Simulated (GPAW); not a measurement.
## Ag(100): dipole along the normal against field, fitted and tested on a withheld row

System: Ag(100), 8 Ag in the cell. Cell as run: a = 2.892, b = 2.892, c = 30.315 Å, angles 90.0, 90.0, 90.0°, 8 atoms. From the study “A 8-layer slab of Ag(100) in an electric field”.

Method: GPAW, PAW setups; slab in vacuum, relaxation; induced dipole against applied field (GPAW 26.7.0). Settings shared by all rows: cutoff 400 eV. The in-plane lattice was kept as typed, which isn't the functional's own and leaves some strain; spin-orbit coupling and temperature are left out.

The table, with one value held back:

| field (V/Å) | dipole along the normal (e·Å) |
| --- | --- |
| -0.2 | -0.1642 |
| -0.1 | -0.0820 |
| -0.05 | -0.0411 |
| 0 | 0.0003 |
| 0.05 | 0.0409 |
| 0.1 | ? |
| 0.2 | 0.1640 |
| 0.3 | 0.2460 |

Q: Fit the rows given and predict the dipole along the normal at field = 0.1 V/Å.

**Law.** In a weak field the induced dipole is proportional to the field, so the points should lie on a straight line whose intercept is the permanent dipole. In symbols, p = c0 + c1 F, with dipole along the normal in e·Å.

**Fit.** Least squares on 7 rows: the means are 0.0285714 for F and 0.0234143 for the value; the sums about the means are Sxx = 0.179286 and Sxy = 0.147057. So c1 = Sxy/Sxx = 0.820239 and c0 = 0.0234143 − c1 × 0.0285714 = -2.1116e-5.

| field (V/Å) | computed | fit | computed − fit |
| --- | --- | --- | --- |
| -0.2 | -0.1642 | -0.16407 | -0.00013 |
| -0.1 | -0.0820 | -0.08205 | 0.00005 |
| -0.05 | -0.0411 | -0.04103 | -0.00007 |
| 0 | 0.0003 | -0.00002 | 0.00032 |
| 0.05 | 0.0409 | 0.04099 | -0.00009 |
| 0.2 | 0.1640 | 0.16403 | -0.00003 |
| 0.3 | 0.2460 | 0.24605 | -0.00005 |

The slope, 0.82 e Å²/V, is the response of the cell; times 14.40 eV Å it is a polarisability volume α of 11.8 Å³. Over the cell's area of 8.364 Å², 4πα/A = 17.7 Å, which in a slab model is d (1 − 1/ε).

**Prediction.** At field = 0.1 V/Å the law predicts 0.08200 e·Å. The computed value is 0.0820 e·Å, within one unit of its last digit of the prediction. The row lies between fitted rows, so this is an interpolation. The miss is of the size of the rounding of the printed values.

Wall times in the study that this comes from, which may hold more runs than are used here (GPAW, whole script, PBE, Ag, 8 atoms, k-mesh 11×11, cutoff 400 eV): 8 runs, 12 to 33 min each, on 1 thread of Arm Neoverse V2, shared host.

[Hosts, paths, dates, database ids (printed as entryN), source tags and the programs' standing remarks are cut or masked in the printed files.]
